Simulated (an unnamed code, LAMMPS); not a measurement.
# How settings change the result for Na+ FSI- in dimethoxyethane and ethylene carbonate and a fluorinated ether (TTE) at 350 K (144 atoms), part 3 of 5

Aim: see how far forces, energy, pressure and gap of Na+ FSI- in dimethoxyethane and ethylene carbonate and a fluorinated ether (TTE) at 350 K (144 atoms) move when the settings change, and what each change costs. A setting counts as converged where the r.m.s. difference of forces stays under 1 % of the r.m.s. force.

unnamed code; Kohn-Sham DFT, PBE+D4, PAW (set soft_2), plane waves.

The cell: 36 F, 34 C, 22 O, 44 H, 2 N, 4 S and 2 Na. The network of contacts between molecules at the start is that of the classical potential that made the cell. The density was typed from a rule of thumb and may lie off the real one at this temperature. Sampling is at Γ alone, for a cell whose shortest periodic width is 12 Å.

So far. Step 7 (Accuracy high): Forces differ from the reference by 0.008 meV/Å r.m.s., 9.0e-4 % of their size, well within a tolerance of 1 %. Step 8 (Cutoff 600 eV): Forces differ from the reference by 4.7 meV/Å r.m.s., 0.53 % of their size, within a tolerance of 1 %; the energy by -4.2 meV/atom. It took 41 s and 11 cycles; the reference's time can't be set against it, since the two runs asked for unlike analyses.

## Step 9: Functional HSE06+D4

HSE06 mixes in a quarter of exact exchange at short range, which counters self-interaction, at a higher cost. Besides, the parameters of the dispersion term change with the functional.

This step: Kohn-Sham DFT, HSE06+D4, PAW (set soft_2), plane waves (unnamed code).

Input file input.yaml:

```yaml
crystal:
  lattice:
    - [12.40461, 0.0, 0.0]
    - [0.0, 12.40461, 0.0]
    - [0.0, 0.0, 12.40461]
  atoms:
    [... the 144 atom lines of step 3 ...]
kpoints:
  mp_grid: { grid: [1, 1, 1] }
hamiltonian:
  xc: hse06
  dispersion: d4
scf:
  occupations: { method: fixed }
output:
  forces: true
  stress: true
  populations: intrinsic
  dos:
    method: { smearing: { sigma: 0.08 } }
    de: 0.1
    projected: { site_lists: { C: [C], F: [F], H: [H], "N": ["N"], Na: [Na] } }
  eigenvalues: true
```

Launch:

```sh
$ dft run input.yaml --threads 8 --pin off --max-ram 15872MiB --backend cpu --events-out ev --progress --plain --runs-dir out
```

Log:

```text
Warning: output.stress: scf.convergence.dr2_threshold = 1e-7 eV (the SCF's general default) is looser than the 1.6e-9 eV advised for a printed stress (1e-10 eV for each atom of the cell: 144, of which 16 are counted). What an SCF threshold leaves in a stress goes as its square root, and in the free energy as the threshold itself, and one threshold admits the most on a small cell: [...]
Warning: output.stress: scf.exx.energy_threshold = 1e-6 eV is looser than the 1.6e-7 eV advised for a stress under a hybrid functional (1e-8 eV for each atom of the cell: 144, of which 16 are counted). Every SCF of the exchange loop can meet its threshold on dr2 while the loop round them stops early: [...]
[...]
davidson cushion auto → on  (no smearing: the cushion is to keep the highest requested band from converging to the state above it; pin scf.eigensolver.cushion to override)
Crystal: 144 atoms, lattice volume = 1908.751 Å³
Basis set: ecut = 420 eV, 37385 PW (Γ), exchange–correlation on 180×180×180 points (8 copies of the dense FFT grid, shifted against one another)
Bands: 452, of which v1, the nominal top of the filled ones, is band 308 counted from 1 (307 counted from 0)
Symmetry: 1 space group operations
[...]
k-points: 1
[...]
SCF iter   1: F=—  HF=-58135.920286 eV  |F-HF|=—  |Δ(HF+E_count)|=         —  Δρ=5.88e-3  dr2=9.20e-1  ethr=1.77e-3  ⟨swp⟩=10.0  Hψ=2489  notcnv=0
[...]
iter 5 solved again at ethr=1.89e-7 eV; its pass at ethr=1.97e-6 eV (dr2=1.16e-3 eV) is discarded
SCF iter   5: F=-58135.606088 eV  HF=-58135.606430 eV  |F-HF|=3.42e-4  |Δ(HF+E_count)|=   1.28e-3  Δρ=3.05e-4  dr2=1.17e-3  ethr=1.89e-7  ⟨swp⟩=3.0  Hψ=2205  notcnv=0
SCF 1 stopped early in 5 iterations: F = -58135.606088 eV  dr2 = 1.17e-3
[...]
Exchange kernel: α = 0.2500, screened, ω = 0.2079 Å⁻¹, Wigner–Seitz truncation, v(0) = 989.2355 eV·Å³, q-mesh 1×1×1, nearest image of the exchange supercell L = 12.40 Å, pair-density grid 60×60×60, without the augmentation charges, whose exchange is taken in its separable form (sized by the pseudopotential files, [...]
Frozen-core exchange: fock
SCF iter   1: F=—  HF=-58127.960588 eV  |F-HF|=—  |Δ(HF+E_count)|=         —  Δρ=8.24e-3  dr2=1.19e0  ethr=1.90e-6  ⟨swp⟩=12.0  Hψ=2670  notcnv=0
[...]
SCF iter   6: F=—  HF=-58127.766996 eV  |F-HF|=—  |Δ(HF+E_count)|=   9.69e-3  Δρ=4.57e-4  dr2=3.62e-3  ethr=1.95e-7  ⟨swp⟩=6.0  Hψ=1623  notcnv=0
SCF iter   7: F=-58127.765904 eV  HF=-58127.765950 eV  |F-HF|=4.59e-5  |Δ(HF+E_count)|=   1.05e-3  Δρ=7.40e-5  dr2=8.37e-5  ethr=1.95e-7  ⟨swp⟩=4.0  Hψ=1411  notcnv=0
SCF 2 stopped early in 7 iterations: F = -58127.765904 eV  dr2 = 8.37e-5
  Residual-converged pass: ⟨swp⟩=4.0  Hψ=1328  notcnv=0  max |occ|·‖R‖ = 5.4e-6 eV (tolerance 6.7e-6 eV)  dr2=8.45e-5  dr2_onsite=3.23e-6  max |Δocc| = 0.0e0
hybrid outer 1: dexx = +2.234e-1 eV, tail = 4.24e-4 eV
[...]
Frozen-core exchange: fock
SCF iter   1: F=—  HF=-58127.765648 eV  |F-HF|=—  |Δ(HF+E_count)|=         —  Δρ=8.15e-5  dr2=9.43e-5  ethr=3.44e-7  ⟨swp⟩=8.0  Hψ=1186  notcnv=0
[...]
SCF iter   5: F=—  HF=-58127.765628 eV  |F-HF|=—  |Δ(HF+E_count)|=   1.42e-7  Δρ=2.98e-6  dr2=1.09e-7  ethr=2.04e-11  ⟨swp⟩=14.0  Hψ=1734  notcnv=0
SCF iter   6: F=-58127.765628 eV  HF=-58127.765628 eV  |F-HF|=2.73e-9  |Δ(HF+E_count)|=   2.81e-8  Δρ=5.27e-7  dr2=4.78e-9  ethr=1.69e-11  ⟨swp⟩=4.0  Hψ=1116  notcnv=0
SCF 3 converged in 6 iterations: F = -58127.765628 eV  dr2 = 4.78e-9
[...]
hybrid outer 2: dexx = +7.888e-6 eV, tail = 8.02e-8 eV, Δε = 5.06e-3 eV (about 7.93e-5 eV left of the loop's levels), ΔF = 1.42e-2 eV/Å (tail 1.03e-3)
[...]
Frozen-core exchange: fock
SCF iter   1: F=—  HF=-58127.765629 eV  |F-HF|=—  |Δ(HF+E_count)|=         —  Δρ=1.30e-6  dr2=1.10e-8  ethr=6.51e-11  ⟨swp⟩=13.0  Hψ=1341  notcnv=0
SCF iter   2: F=-58127.765629 eV  HF=-58127.765629 eV  |F-HF|=4.66e-10  |Δ(HF+E_count)|=   3.54e-9  Δρ=2.53e-7  dr2=6.85e-10  ethr=1.21e-11 (applied; sched 1.75e-12)  ⟨swp⟩=2.0  Hψ=995  notcnv=0
SCF 4 converged in 2 iterations: F = -58127.765629 eV  dr2 = 6.85e-10
[...]
hybrid SCF converged: 3 outer / 15 inner (+5 warm-up), last move |dexx| = 1.30e-9 eV, tail = 1.51e-9 eV
[...]
Free energy (F): -58127.765629 eV
Frozen-core exchange: fock
[...]
Internal energy: -58127.765629 eV  (E = F + TS)
E sigma→0 (E₀):  -58127.765629 eV
Fermi energy:    -1.324370 eV
[...]
Σ components = -58127.765629   (vs F -58127.765629, Δ=-7.28e-12)
--- Forces (eV/Å), atoms counted from 1 ---
  atom   1  F     -0.41438006    -0.46803368     0.57164506
  atom   2  C      1.21955474     0.47794247    -2.45296627
  atom   3  F     -2.14551930     0.92577501     1.24829346
  atom   4  C     -1.84783961    -1.13377148     2.07074340
[...]
atom 144  Na     0.60491361     0.93805701    -1.09311622
  max |Σ_I F_I| component: 2.26e-4 eV/Å
--- Stress (GPa, compression-positive) ---
       -1.434700      -0.563975      -1.011940
       -0.563975      -1.927955       0.613117
       -1.011940       0.613117       0.226709
  P = ⅓ Tr σ = -1.0453 GPa (-10.453 kbar)
--- Band table (eV) ---
[...]
--- intrinsic populations: 144 sites ---
  site symbol       q [e]
     0      F      7.2971
     1      C      3.5802
     2      F      7.3060
[...]
143     Na      8.2048
  spilling = 0.000000 (of n_electrons = 616.000000)
```

Wall time 6.7 min (8 threads of Arm Neoverse V1, shared host); peak memory 6.6 GiB.

The program notes that the exchange threshold is loose for the stress and the SCF threshold is loose for the stress.

Forces differ from the reference by 411 meV/Å r.m.s., 46 % of their size; the pressure by -3.4 GPa and the gap by +1.7 eV. It took 6.7 min and 20 cycles; the reference's time can't be set against it, since the two runs asked for unlike analyses. The program warns that the dispersion model switches parameters near this geometry, so part of the change in forces and pressure may be an artefact.

Read from the output:

| Property | Result |
| --- | --- |
| free energy | -58127.7656 eV |
| free energy per atom | -403.6650 eV/atom |
| SCF cycles | 20 |
| pressure | -1.045 GPa |
| r.m.s. force component | 1.037 eV/Å |
| longest force | 5.194 eV/Å |
| Fermi energy | -1.324 eV |
| gap (highest filled to lowest empty level) | 5.988 eV |

Length of the force by element:

```
element  coordination  atoms  mean length of the force (eV/Å)  spread  least  most
      C           all     34                             1.92   0.888  0.607  4.99
      F           all     36                             1.36   0.525  0.272  2.65
      H           all     44                            0.959   0.517  0.127  2.33
      N           all      2                            0.901   0.173  0.727  1.07
     Na           all      2                             1.18   0.378  0.807  1.56
      O           all     22                             2.05   0.721   1.08  3.96
      S           all      4                             4.31   0.612   3.60  5.19
```

Intrinsic-atomic-orbital charges by element:

```
element  coordination  atoms  mean charge (e)  spread   least    most
      C           all     34            0.212   0.382  -0.308   0.738
      F           all     36           -0.322  0.0631  -0.504  -0.267
      H           all     44            0.189  0.0248   0.144   0.235
      N           all      2            -1.04   0.003   -1.05   -1.04
     Na           all      2            0.791  0.0046   0.786   0.795
      O           all     22           -0.596   0.243  -0.935  -0.363
      S           all      4             2.42   0.036    2.38    2.47
```

Density of states as counts of states in windows of 1 eV (from the Fermi level), total and the larger projections:

```
from (eV)  to (eV)  total   F p   C p  H s
      -14      -13   11.4   2.1   1.4  0.8
      -13      -12    7.2   1.2   0.6  1.3
      -12      -11   19.1   5.8   2.8  2.2
      -11      -10   20.7   7.5   4.8  1.3
      -10       -9   38.8  19.0  10.6  1.6
       -9       -8   40.1  20.3   9.2  1.8
       -8       -7   26.0   8.7   5.6  1.6
       -7       -6   50.0  24.0   9.2  3.2
       -6       -5   79.2  53.0   9.0  3.5
       -5       -4   53.5  33.9   6.8  3.7
       -4       -3   40.7   9.3   8.5  4.3
       -3       -2   37.9   5.3   6.3  3.0
       -2       -1   21.2   0.9   2.5  1.8
       -1        0   10.2   0.0   0.7  1.5
        0        1    0.7   0.0   0.1  0.1
        1        5    0.0   0.0   0.0  0.0
```

The curve was stored every 0.10 eV, coarse against its broadening of 0.08 eV, so these counts are rough.

With fixed occupations the program's Fermi level is the highest filled level; weight inside the gap is the broadening of levels at its edges.

Between -26 and -14 eV lie 83 more states.

The stored curve holds about 540 of the 616 electrons; the rest, give or take the few that broadening carries across the Fermi level, lie in deeper levels below its range.

Not all projections were asked for or kept, so they needn't add up to the total.

The levels nearest the highest filled one (over half full), pooled over k-points and spins:

```
level less the highest filled one (eV)  occupation
                                -0.987           2
                                -0.832           2
                                -0.776           2
                                -0.351           2
                                -0.316           2
                                     0           2
                                  5.99           0
                                  6.11           0
                                  6.29           0
                                  6.34           0
                                  6.44           0
                                  6.58           0
```

## Step 10: Norm-conserving potentials (1320 eV)

Another set of potentials is tried, to see how much of the result hangs on them. Both sets freeze the same number of core electrons. Besides, the cutoff goes from 420 to 1320 eV.

This step: Kohn-Sham DFT, PBE+D4, norm-conserving pseudopotentials, plane waves (unnamed code).

input.yaml: that of step 9 with these lines changed.

```diff
@@ -10,4 +10,5 @@
 hamiltonian:
-  xc: hse06
+  xc: pbe
   dispersion: d4
+  pseudopotentials: { kind: nc }
 scf:
```

Log:

```text
[...]
Crystal: 144 atoms, lattice volume = 1908.751 Å³
Basis set: ecut = 1320 eV, 208165 PW (Γ), exchange–correlation on 300×300×300 points (8 copies of the dense FFT grid, shifted against one another)
Bands: 452, of which v1, the nominal top of the filled ones, is band 308 counted from 1 (307 counted from 0)
Symmetry: 1 space group operations
[...]
k-points: 1
[...]
SCF iter   1: F=—  HF=-45512.799590 eV  |F-HF|=—  |Δ(HF+E_count)|=         —  Δρ=1.99e-1  dr2=1.65e3  ethr=3.10e-3  ⟨swp⟩=5.0  Hψ=2098  notcnv=0  defer=135
[...]
SCF iter  16: F=—  HF=-45343.402452 eV  |F-HF|=—  |Δ(HF+E_count)|=   1.01e-7  Δρ=3.16e-6  dr2=1.87e-7  ethr=2.93e-10  ⟨swp⟩=3.0  Hψ=698  notcnv=0  defer=142
SCF iter  17: F=-45343.402452 eV  HF=-45343.402452 eV  |F-HF|=1.27e-8  |Δ(HF+E_count)|=   3.65e-8  Δρ=1.65e-6  dr2=4.99e-8  ethr=1.62e-11  ⟨swp⟩=29.0  Hψ=4993  notcnv=0
[...]
SCF 1 converged in 17 iterations: F = -45343.402452 eV  dr2 = 4.99e-8
SCF converged after 17 iterations
Free energy (F): -45343.402452 eV
[...]
Internal energy: -45343.402452 eV  (E = F + TS)
E sigma→0 (E₀):  -45343.402452 eV
Fermi energy:    -0.091133 eV
[...]
Σ components = -45343.402452   (vs F -45343.402452, Δ=0.00e0)
--- Forces (eV/Å), atoms counted from 1 ---
  atom   1  F     -0.93048795    -0.58485123    -0.22618245
  atom   2  C      1.03667985     0.78377742    -1.79636075
  atom   3  F     -1.25388550     0.50884855     1.08465059
  atom   4  C     -1.65667461    -0.67440621     1.50049601
[...]
atom 144  Na     0.63326584     1.07229107    -1.18495536
  max |Σ_I F_I| component: 4.75e-4 eV/Å
--- Stress (GPa, compression-positive) ---
        2.203707      -0.498871      -0.920607
       -0.498871       1.782900       0.374839
       -0.920607       0.374839       3.554118
  P = ⅓ Tr σ = 2.5136 GPa (25.136 kbar)
--- Band table (eV) ---
[...]
--- intrinsic populations: 144 sites ---
  site symbol       q [e]
     0      F      7.2784
     1      C      3.6043
     2      F      7.2881
[...]
143     Na      8.2238
  spilling = 0.000000 (of n_electrons = 616.000000)
```

Wall time 2.3 min (8 threads); peak memory 11 GiB.

Forces differ from the reference by 34 meV/Å r.m.s., 3.8 % of their size; the pressure by +0.12 GPa and the gap by -0.020 eV. It took 2.3 min and 17 cycles; the reference's time can't be set against it, since the two runs asked for unlike analyses.

(Continued in part 4 of 5.)

[Logs are printed without paths, hosts, clocks, repeated set-up lines and the standing remarks that a program may print on its own settings, such as how far it seeks lower states.]

[Hosts, paths, dates, database ids (printed as entryN), source tags and the programs' standing remarks are cut or masked in the printed files.]
